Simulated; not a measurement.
Records of electronic-structure calculations.

## Structural relaxation of a frame of liquid hydrogen fluoride from 293 K (184 atoms)

The cell holds 184 atoms: 92 F and 92 H. Cell: a = 14.461 Å, b = 14.461 Å, c = 14.461 Å, α = 90.0°, β = 90.0°, γ = 90.0°. 92 hydrogen fluoride placed at random, at 1.01 g/cm^3; overlaps pushed apart, then 10 ps at 393 K with a harmonic two-site HF with charges of 0.5 e and a 12-6 site on F. Snapshot after 20 ps at 293 K and fixed volume. The density is a measured one.; then relaxed.

| Item | Value |
| --- | --- |
| method | Kohn-Sham DFT, r2SCAN, PAW (set soft_2), plane waves |
| program | unnamed code |
| settings of one run | cutoff 500 eV, 1×1×1 k-mesh, Fermi-Dirac occupations, smearing width 0.05 eV, threads 8, repeats 1×1×1 |
| cost | 3 runs, 74 min in all on 8 threads of Intel Xeon at 2.70GHz, shared host (the runs of this entry) |
| notes | One k-point samples the zone, so gaps and level spacings can miss the band edges. The program’s warnings: xc potential rough in thin density. Between filled and empty levels lie 8.97 eV (at Γ alone); a semilocal functional tends to put such gaps too low. In a disordered cell it changes from sample to sample and from frame to frame. Only the Γ point is sampled, in a cell whose shortest periodic width is 14 Å. |
| energy change in the relaxation | -83.88 meV/atom |
| r.m.s. displacement | 1.7 Å |
| largest displacement | 3.344 Å |
| free energy per atom | -413.0242 eV/atom |
| pressure | -0.1575 GPa |
| r.m.s. force component | 0.00389 eV/Å |
| spacing of highest filled and lowest empty level | 8.972 eV |
| wall time of the 3 DFT runs | 74 min |

Relaxation lowers the energy by 83.9 meV/atom and moves atoms by 1.7 Å r.m.s.; the r.m.s. force component goes from 0.72 to 0.0039 eV/Å, the pressure goes from 2.2 to -0.16 GPa, and the gap from 8.27 to 8.97 eV. First to last step the energy falls by 15.433 eV; the largest move, 3.34 Å, is that of F93, with 1 other atom within 2 % of it.

[Hosts, paths, dates, database ids (printed as entryN), source tags and the programs' standing remarks are cut or masked in the printed files.]
